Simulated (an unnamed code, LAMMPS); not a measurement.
# Free surface of ionic liquid MMIM+ acetate at 300 K (92 atoms) in motion, part 3 of 3

Wanted: a short trajectory of free surface of ionic liquid MMIM+ acetate at 300 K (92 atoms) with its pair distributions.

unnamed code; Kohn-Sham DFT, PBE+D3(BJ), PAW (set soft_2), plane waves.

The cell: 28 C, 8 N, 48 H and 8 O. The network of contacts between molecules at the start is that of the classical potential that made the cell. The Brillouin zone is sampled at Γ only, in a cell whose shortest periodic width is 9 Å.

So far. Step 4 (Dynamics at 300 K): Over the second half of 255 fs the temperature averages 309 K with swings of 22 K r.m.s. The conserved energy stays within 0.13 meV/atom, peak to peak. From first frame to last H has the largest mean square displacement, 1.7 Å² at the end; the farthest move is 3.39 Å. The run spans 0.26 ps, too short for its means to be equilibrium values.

**6. Single point at the last frame**

The last frame is solved once more, with the analyses that the dynamics left out.

input.yaml

```yaml
crystal:
  lattice:
    - [8.89919, 0.0, 0.0]
    - [0.0, 8.89919, 0.0]
    - [0.0, 0.0, 23.65416]
  atoms:
    - { symbol: C, position: [0.76867, 0.7689, 0.32598] }
    - { symbol: "N", position: [0.67732, 0.76995, 0.37934] }
    - { symbol: C, position: [0.70004, 0.66739, 0.42381] }
    - { symbol: C, position: [0.58589, 0.68623, 0.4617] }
    - { symbol: "N", position: [0.48534, 0.79073, 0.43904] }
    - { symbol: C, position: [0.35543, 0.84221, 0.47276] }
    - { symbol: C, position: [0.54303, 0.84242, 0.38835] }
    - { symbol: H, position: [0.75309, 0.87025, 0.29933] }
    - { symbol: H, position: [0.882, 0.76047, 0.34078] }
    - { symbol: H, position: [0.74883, 0.66753, 0.30103] }
    - { symbol: H, position: [0.78163, 0.57281, 0.42066] }
    - { symbol: H, position: [0.56324, 0.64462, 0.50503] }
    - { symbol: H, position: [0.37677, 0.79326, 0.51423] }
    - { symbol: H, position: [0.35201, 0.96638, 0.47915] }
    - { symbol: H, position: [0.25289, 0.8088, 0.45291] }
    - { symbol: H, position: [0.49281, 0.9298, 0.36121] }
    - { symbol: C, position: [0.35334, 0.11093, 0.69946] }
    - { symbol: "N", position: [0.42118, 0.12265, 0.64184] }
    - { symbol: C, position: [0.53782, 0.02463, 0.62374] }
    - { symbol: C, position: [0.56671, 0.0627, 0.57129] }
    - { symbol: "N", position: [0.49624, 0.20257, 0.56002] }
    - { symbol: C, position: [0.5258, 0.30443, 0.51212] }
    - { symbol: C, position: [0.40164, 0.2266, 0.60125] }
    - { symbol: H, position: [0.23863, 0.07167, 0.69948] }
    - { symbol: H, position: [0.4239, 0.03042, 0.71996] }
    - { symbol: H, position: [0.36657, 0.22119, 0.71846] }
    - { symbol: H, position: [0.56805, 0.92567, 0.64933] }
    - { symbol: H, position: [0.63466, 0.0141, 0.53786] }
    - { symbol: H, position: [0.56688, 0.24248, 0.47506] }
    - { symbol: H, position: [0.42862, 0.37179, 0.5048] }
    - { symbol: H, position: [0.61703, 0.38348, 0.52529] }
    - { symbol: H, position: [0.31721, 0.31271, 0.60488] }
    - { symbol: C, position: [0.94422, 0.83037, 0.54608] }
    - { symbol: "N", position: [0.00725, 0.69653, 0.5744] }
    - { symbol: C, position: [0.00379, 0.55454, 0.55105] }
    - { symbol: C, position: [0.02385, 0.44982, 0.59203] }
    - { symbol: "N", position: [0.03639, 0.53421, 0.64165] }
    - { symbol: C, position: [0.05661, 0.48466, 0.70063] }
    - { symbol: C, position: [0.02682, 0.6781, 0.63072] }
    - { symbol: H, position: [0.81786, 0.82633, 0.54872] }
    - { symbol: H, position: [0.99052, 0.93662, 0.55923] }
    - { symbol: H, position: [0.9533, 0.80744, 0.49965] }
    - { symbol: H, position: [0.98167, 0.5416, 0.50586] }
    - { symbol: H, position: [0.0204, 0.32898, 0.59095] }
    - { symbol: H, position: [0.98112, 0.38239, 0.70543] }
    - { symbol: H, position: [0.171, 0.44378, 0.7082] }
    - { symbol: H, position: [0.02218, 0.57676, 0.72864] }
    - { symbol: H, position: [0.03404, 0.7787, 0.65737] }
    - { symbol: C, position: [0.42183, 0.29205, 0.34509] }
    - { symbol: "N", position: [0.27223, 0.3023, 0.31877] }
    - { symbol: C, position: [0.19546, 0.17987, 0.29309] }
    - { symbol: C, position: [0.07467, 0.24107, 0.26796] }
    - { symbol: "N", position: [0.07573, 0.3944, 0.27715] }
    - { symbol: C, position: [0.97051, 0.50275, 0.25904] }
    - { symbol: C, position: [0.1919, 0.42739, 0.31068] }
    - { symbol: H, position: [0.52137, 0.28195, 0.31545] }
    - { symbol: H, position: [0.4493, 0.38721, 0.36901] }
    - { symbol: H, position: [0.44287, 0.19244, 0.36918] }
    - { symbol: H, position: [0.24051, 0.06795, 0.29115] }
    - { symbol: H, position: [0.97056, 0.18758, 0.25225] }
    - { symbol: H, position: [0.96968, 0.51317, 0.21062] }
    - { symbol: H, position: [0.85854, 0.46198, 0.26882] }
    - { symbol: H, position: [0.99912, 0.60009, 0.28066] }
    - { symbol: H, position: [0.21295, 0.54232, 0.32353] }
    - { symbol: C, position: [0.39904, 0.69077, 0.22809] }
    - { symbol: C, position: [0.34541, 0.80516, 0.27756] }
    - { symbol: O, position: [0.41363, 0.92793, 0.28116] }
    - { symbol: O, position: [0.23753, 0.76147, 0.31057] }
    - { symbol: H, position: [0.3035, 0.62282, 0.22095] }
    - { symbol: H, position: [0.41423, 0.74403, 0.18724] }
    - { symbol: H, position: [0.48932, 0.62939, 0.24579] }
    - { symbol: C, position: [0.51934, 0.61313, 0.67467] }
    - { symbol: C, position: [0.47687, 0.64426, 0.60913] }
    - { symbol: O, position: [0.57648, 0.7015, 0.58121] }
    - { symbol: O, position: [0.34955, 0.61165, 0.58966] }
    - { symbol: H, position: [0.57632, 0.71698, 0.6895] }
    - { symbol: H, position: [0.42448, 0.58033, 0.70343] }
    - { symbol: H, position: [0.60836, 0.52969, 0.66957] }
    [... 8 atom lines left out ...]
    - { symbol: C, position: [0.9122, 0.094, 0.68694] }
    - { symbol: O, position: [0.98886, 0.97598, 0.68245] }
    - { symbol: O, position: [0.90556, 0.19031, 0.64811] }
    - { symbol: H, position: [0.77685, 0.23525, 0.75549] }
    - { symbol: H, position: [0.7784, 0.04083, 0.76893] }
    - { symbol: H, position: [0.94922, 0.15734, 0.77968] }
kpoints:
  mp_grid: { grid: [1, 1, 1] }
hamiltonian:
  xc: pbe
  dispersion: d3bj
scf:
  occupations: { method: fixed }
output:
  forces: true
  populations: true
  dos:
    method: { smearing: { sigma: 0.08 } }
    de: 0.1
    projected: { site_lists: { C: [C], H: [H], "N": ["N"], O: [O] } }
  eigenvalues: true
  write_density: true
  write_potential: true
  volumetric_format: npy
  elf: true
```

Command:

```console
$ dft run input.yaml --threads 4 --pin off --max-ram 8192MiB --backend cpu --events-out ev --progress --plain --runs-dir out
```

Numbers of over 12 decimals in the logs are rounded to 6 here.

What it wrote:

```text
[...]
Crystal: 92 atoms, lattice volume = 1873.305 Å³
Basis set: ecut = 420 eV, 36623 PW (Γ), exchange–correlation on 120×120×320 points (8 copies of the dense FFT grid, shifted against one another)
Bands: 216, of which v1, the nominal top of the filled ones, is band 124 counted from 1 (123 counted from 0)
Symmetry: 1 space group operations
[...]
k-points: 1
[...]
SCF iter   1: F=—  HF=-15403.492718 eV  |F-HF|=—  |Δ(HF+E_count)|=         —  Δρ=5.68e-3  dr2=1.15e0  ethr=1.77e-3  ⟨swp⟩=5.0  Hψ=762  notcnv=0  defer=89
[...]
SCF iter  10: F=-15403.137551 eV  HF=-15403.137551 eV  |F-HF|=2.08e-9  |Δ(HF+E_count)|=   2.29e-8  Δρ=1.36e-6  dr2=2.52e-8  ethr=4.03e-11  ⟨swp⟩=25.0  Hψ=2217  notcnv=0
SCF 1 converged in 10 iterations: F = -15403.137551 eV  dr2 = 2.52e-8
[...]
WARN: The output density's exchange-correlation potential varies sharply where the density is thin. Do not read a vacuum level from v_tot or v_xc, or from such a field of the output density. On a cell that repeats whose density bears no net charge and no dipole along the vacuum's axis use v_es (v_loc + v_h of the components); [...]
SCF converged after 10 iterations
Free energy (F): -15403.137551 eV
[...]
Internal energy: -15403.137551 eV  (E = F + TS)
E sigma→0 (E₀):  -15403.137551 eV
Fermi energy:    -1.671685 eV
[...]
--- Forces (eV/Å), atoms counted from 1 ---
  atom   1  C     -0.71532614     0.36926174     0.68416813
  atom   2  N     -1.44344520    -0.28349069    -0.35736264
  atom   3  C      0.26368286    -0.29641328    -0.42937298
  atom   4  C     -0.67457358     0.01675316    -0.30449470
  atom   5  N      1.38248316     0.73593281    -0.85621028
  atom   6  C      1.13004426     0.98872365     0.05611940
  atom   7  C      0.30649513    -0.35564155     1.17586399
  atom   8  H     -0.20692318    -0.32940647     0.58224926
  atom   9  H      0.96929754     0.19964015     0.08117530
  atom  10  H     -0.48349369    -0.01123976     0.08985477
  atom  11  H      0.00003405     0.69960736    -0.02739052
  atom  12  H      0.27233533     0.08849010    -0.45803515
  atom  13  H     -0.55341967    -0.32461974     0.24587225
  atom  14  H      0.26202730    -0.46479437    -0.42103420
[...]
atom  91  H      0.84741261     0.38104015    -0.14566197
  atom  92  H     -0.24222433    -0.38776477    -0.15063689
  max |Σ_I F_I| component: 3.92e-5 eV/Å
--- Band table (eV) ---
[...]
--- Löwdin populations: 92 sites ---
  site symbol       q [e]
     0      C      4.3394
     1      N      4.9652
     2      C      4.0911
[...]
91      H      0.8044
  spilling = 0.014676 (of n_electrons = 248.000000)
```

Elapsed: 13 s, on 4 threads of Arm Neoverse V2, shared host; peak memory 1.6 GiB; 48 s of CPU time.

The program notes that the exchange-correlation potential is rough where the density is thin.

Numbers from this run:

* free energy: -15403.1376 eV
* free energy per atom: -167.4254 eV/atom
* SCF cycles: 10
* r.m.s. force component: 0.8475 eV/Å
* longest force: 3.837 eV/Å
* Fermi energy: -1.672 eV
* gap (highest filled to lowest empty level): 2.562 eV
* spilling of the projection: 0.01468

Length of the force by element:

| element | coordination | atoms | mean length of the force (eV/Å) | spread | least | most |
| --- | --- | --- | --- | --- | --- | --- |
| C | all | 28 | 1.90 | 0.850 | 0.469 | 3.84 |
| H | all | 48 | 0.802 | 0.404 | 0.0563 | 2.16 |
| N | all | 8 | 1.46 | 0.335 | 0.741 | 1.84 |
| O | all | 8 | 1.33 | 0.892 | 0.415 | 3.52 |

Löwdin charges by element (they lack the spilled electrons, 0.040 e an atom on average):

| element | coordination | atoms | mean charge (e) | spread | least | most |
| --- | --- | --- | --- | --- | --- | --- |
| C | all | 28 | -0.103 | 0.336 | -0.568 | 0.555 |
| H | all | 48 | 0.221 | 0.0234 | 0.161 | 0.259 |
| N | all | 8 | 0.0484 | 0.0135 | 0.0288 | 0.0695 |
| O | all | 8 | -0.559 | 0.0195 | -0.592 | -0.534 |

States in the cell by windows of 1 eV, zero at the Fermi level; the larger projections on atomic orbitals stand beside the total:

| from (eV) | to (eV) | total | C p | H s | O p | N p | C s |
| --- | --- | --- | --- | --- | --- | --- | --- |
| -14 | -13 | 7.2 | 0.6 | 2.0 | 0.0 | 1.1 | 3.2 |
| -13 | -12 | 8.8 | 1.0 | 2.6 | 0.1 | 0.4 | 4.3 |
| -12 | -11 | 9.4 | 3.2 | 1.1 | 0.0 | 3.2 | 1.5 |
| -11 | -10 | 6.6 | 2.6 | 1.2 | 0.0 | 0.8 | 1.4 |
| -10 | -9 | 8.0 | 3.5 | 2.0 | 0.0 | 1.1 | 1.0 |
| -9 | -8 | 4.4 | 2.0 | 0.4 | 0.0 | 1.8 | 0.0 |
| -8 | -7 | 30.8 | 13.3 | 5.5 | 2.4 | 6.1 | 1.8 |
| -7 | -6 | 25.7 | 13.6 | 6.1 | 1.1 | 3.4 | 0.6 |
| -6 | -5 | 37.5 | 19.9 | 8.5 | 5.4 | 1.8 | 0.2 |
| -5 | -4 | 16.0 | 6.3 | 2.7 | 5.5 | 0.3 | 0.1 |
| -4 | -3 | 11.5 | 3.7 | 1.8 | 2.3 | 3.6 | 0.0 |
| -3 | -2 | 7.0 | 4.8 | 0.4 | 0.1 | 1.6 | 0.0 |
| -2 | -1 | 8.3 | 3.1 | 0.0 | 4.9 | 0.2 | 0.0 |
| -1 | 0 | 18.2 | 1.9 | 0.2 | 15.4 | 0.0 | 0.3 |
| 0 | 1 | 0.8 | 0.0 | 0.0 | 0.8 | 0.0 | 0.0 |
| 1 | 2 | 0.0 | 0.0 | 0.0 | 0.0 | 0.0 | 0.0 |
| 2 | 3 | 6.0 | 3.1 | 0.5 | 0.0 | 2.0 | 0.1 |
| 3 | 4 | 15.9 | 7.0 | 2.5 | 0.1 | 1.4 | 0.9 |
| 4 | 5 | 21.1 | 4.3 | 3.7 | 1.4 | 0.4 | 1.2 |

The curve was stored every 0.10 eV, coarse against its broadening of 0.08 eV, so these counts are rough.

With fixed occupations the program's Fermi level is the highest filled level; weight inside the gap is the broadening of levels at its edges.

Between -23 and -14 eV lie 48 more states.

The levels nearest the highest filled one (over half full), pooled over k-points and spins:

| level less the highest filled one (eV) | occupation |
| --- | --- |
| -0.638 | 2 |
| -0.621 | 2 |
| -0.523 | 2 |
| -0.194 | 2 |
| -0.138 | 2 |
| 0 | 2 |
| 2.56 | 0 |
| 2.58 | 0 |
| 2.76 | 0 |
| 3.16 | 0 |
| 3.22 | 0 |
| 3.23 | 0 |

Planar average of the electrostatic potential energy along the normal, with the Fermi level as zero, after a running mean with a triangular window 4 Å wide at its base:

| height (Å) | potential energy (eV) |
| --- | --- |
| 0.0 | 4.18 |
| 0.7 | 4.16 |
| 1.3 | 4.15 |
| 2.1 | 4.13 |
| 2.7 | 4.09 |
| 3.4 | 3.95 |
| 4.0 | 3.67 |
| 4.7 | 2.85 |
| 5.3 | 1.77 |
| 6.1 | 0.25 |
| 6.7 | -0.51 |
| 7.4 | -0.42 |
| 8.1 | 0.41 |
| 8.7 | 0.91 |
| 9.5 | 0.96 |
| 10.1 | 0.72 |
| 10.8 | 0.55 |
| 11.4 | 0.53 |
| 12.1 | 0.37 |
| 12.7 | 0.03 |
| 13.5 | -0.49 |
| 14.0 | -0.66 |
| 14.8 | -0.58 |
| 15.4 | -0.34 |
| 16.1 | 0.15 |
| 16.9 | 0.99 |
| 17.4 | 1.91 |
| 18.2 | 2.95 |
| 18.8 | 3.60 |
| 19.5 | 4.02 |
| 20.1 | 4.19 |
| 20.8 | 4.23 |
| 21.4 | 4.23 |
| 22.2 | 4.21 |
| 22.8 | 4.20 |
| 23.5 | 4.18 |

Valence density in the cb plane at fractional x = 0.004, with atoms of N and C and H and O within 0.2 Å of it. It is the smooth field of the valence electrons, not physical close to the nuclei.

Ten even steps from '0' (0.0 e/Å³) to '9' (3.5 e/Å³), each cell a mean:
```
00000000000000000000000000000000000011000017
00000000000000000000000000000000000143000003
00000000000000000000000000000000001232000001
00000000000000000000000000000000012332000000
00000000000000000000000000000000112232100011
00000000000000000000000000000000001245421232
00000000000000000000000000000000000159854442
00000000000000000000000000000000000159965442
00000000000000000121000000000000001256433541
00000000000000001352000000000000012454212562
00000000000001123442000000000000134555213785
00000000000001234431000000000000023346434775
00000000000000123431000000110000001124544332
00000000000000012442000002331000000012442100
00000000000000001232000002431000000001441000
00000000000000000121000001110000000001331000
00000000000000001111000000000000100000110000
00000000000000002221000000000012310000000000
00000000000000013421000000000124410000000010
00000000000000013310000000000234310000000011
00000000000000001100000000001332100000000000
00000000000000000000000000001431000000000000
00000000000000000000000000000110000000000001
00000000000000000000000000000000000000000015
```
Columns run along c (16.0 Å, from fractional 0.00 to 0.68 of the cell), rows up along b (8.9 Å). Atoms in or near the plane, at fractional coordinates: N at (0.57, 0.70), C at (0.55, 0.55), C at (0.59, 0.45), H at (0.56, 0.94), H at (0.51, 0.54), H at (0.59, 0.33), H at (0.28, 0.60), H at (0.45, 0.10).

ELF in the cb plane at fractional x = 0.004, with atoms of N and C and H and O within 0.2 Å of it. It is the smooth field of the valence electrons, not physical close to the nuclei.

Values in units of 1e-1, 13 rows by 16 columns, each cell a mean:
```
0.0 0.0 1.5 0.8 2.4 9.6 5.3 4.7 7.5 7.3 0.8 0.1 0.0 0.0 0.0 0.0
0.1 0.1 0.0 3.9 7.6 8.2 3.8 1.3 4.8 5.4 1.0 0.0 0.0 0.0 0.0 0.0
0.7 0.4 0.1 6.7 9.1 6.4 3.6 6.2 5.2 0.5 0.1 0.0 0.0 0.0 0.0 0.0
0.5 0.3 0.0 2.1 3.2 5.3 5.8 6.6 6.5 0.8 1.2 0.1 0.0 0.0 0.0 0.0
0.4 0.0 0.0 0.7 3.6 6.4 5.6 5.4 2.5 7.3 8.7 1.5 0.0 0.0 0.0 0.0
0.7 0.8 1.4 3.1 9.7 4.3 3.7 6.4 5.1 9.4 8.9 1.6 0.0 0.0 0.0 0.0
0.3 4.5 6.4 1.9 8.5 6.5 5.8 7.2 6.4 7.3 3.6 0.2 0.0 0.0 0.0 0.0
0.9 6.9 7.9 1.1 1.0 3.3 6.2 3.5 5.8 9.0 1.8 0.0 0.0 0.0 0.0 0.0
0.7 5.1 4.2 1.9 3.7 3.3 9.6 2.1 3.5 7.7 0.8 0.3 0.1 0.0 0.0 0.0
0.6 1.2 1.9 6.3 8.8 1.7 4.1 3.3 2.4 0.5 3.1 6.4 1.6 0.0 0.0 0.0
1.4 0.1 3.7 6.8 6.5 0.8 1.5 6.6 4.3 1.5 7.7 9.6 3.6 0.1 0.0 0.0
0.7 0.3 8.3 9.0 2.7 0.2 0.9 2.3 4.1 2.6 6.0 8.8 2.6 0.1 0.0 0.0
0.1 0.4 8.5 7.5 0.8 4.5 1.6 2.9 6.9 4.4 1.1 2.7 0.5 0.0 0.0 0.0
```
Columns run along c (16.0 Å, from fractional 0.32 to 1.00 of the cell), rows up along b (8.9 Å). Atoms in or near the plane, at fractional coordinates: N at (0.57, 0.70), C at (0.55, 0.55), C at (0.59, 0.45), H at (0.56, 0.94), H at (0.51, 0.54), H at (0.59, 0.33), H at (0.73, 0.58), H at (0.45, 0.10), O at (0.68, 0.98).

Mean Löwdin charges: C -0.10, H +0.22, N +0.05, O -0.56 e (they miss 1.5 % of the electrons, so they add up to more than the cell's charge). The largest share in the top eV of filled states is O p (86 % of the projected weight), and in the lowest eV of empty states C p (55 % of the projected weight). The potential slopes across the vacuum by 0.022 eV/Å: the slab bears a dipole, and with periodic images along the normal there is no flat vacuum level to read.

A closer look about N50, one of the 8 N atoms: 11 atoms, nearest first, numbered in the order of the input, with positions taken from that point.

| atom | x | y | z | distance (Å) | Löwdin charge (e) | Fx | Fy | Fz (eV/Å) |
| --- | --- | --- | --- | --- | --- | --- | --- | --- |
| N50 | 0.00 | 0.00 | 0.00 | 0.00 | 0.05 | 0.52 | -1.28 | -0.04 |
| C55 | -0.71 | 1.11 | -0.19 | 1.34 | 0.10 | 0.28 | -0.08 | -0.37 |
| C51 | -0.68 | -1.09 | -0.61 | 1.42 | -0.05 | 0.86 | 1.18 | 0.42 |
| C49 | 1.33 | -0.09 | 0.62 | 1.47 | -0.37 | 0.98 | -0.68 | -1.77 |
| H57 | 1.58 | 0.76 | 1.19 | 2.11 | 0.24 | -0.08 | 1.42 | 1.12 |
| H58 | 1.52 | -0.98 | 1.19 | 2.16 | 0.23 | -0.68 | -0.67 | 0.74 |
| N53 | -1.75 | 0.82 | -0.98 | 2.17 | 0.07 | 0.85 | -1.16 | 0.76 |
| C52 | -1.76 | -0.54 | -1.20 | 2.20 | -0.07 | -1.91 | -0.15 | -0.52 |
| H64 | -0.53 | 2.14 | 0.11 | 2.20 | 0.26 | 0.46 | 0.43 | 0.16 |
| H59 | -0.28 | -2.09 | -0.65 | 2.20 | 0.26 | 0.39 | -0.46 | 0.31 |
| H56 | 2.22 | -0.18 | -0.08 | 2.23 | 0.22 | -1.18 | 0.28 | -0.20 |

**7. Results**

```json
{"mean temperature, second half": "309.1 K", "temperature swing, second half": "22.1 K", "slope of the conserved energy against time, by least squares": "-0.1651 meV/atom/ps", "free energy per atom": "-167.4254 eV/atom", "r.m.s. force component": "0.8475 eV/Å", "gap (highest filled to lowest empty level)": "2.562 eV", "wall time of the 3 DFT runs": "31 min"}
```

In words: Over the second half of 255 fs the temperature averages 309 K with swings of 22 K r.m.s. The conserved energy stays within 0.13 meV/atom, peak to peak. The run spans 0.26 ps, too short for its means to be equilibrium values. The highest filled and lowest empty levels differ by 2.56 eV (at Γ alone); a semilocal functional tends to put such gaps too low.

What to keep in mind: The slab bears a dipole and has periodic images along its normal, so a spurious field crosses the vacuum.

[Logs are printed without paths, hosts, clocks, repeated set-up lines and the standing remarks that a program may print on its own settings, such as how far it seeks lower states.]

[Hosts, paths, dates, database ids (printed as entryN), source tags and the programs' standing remarks are cut or masked in the printed files.]
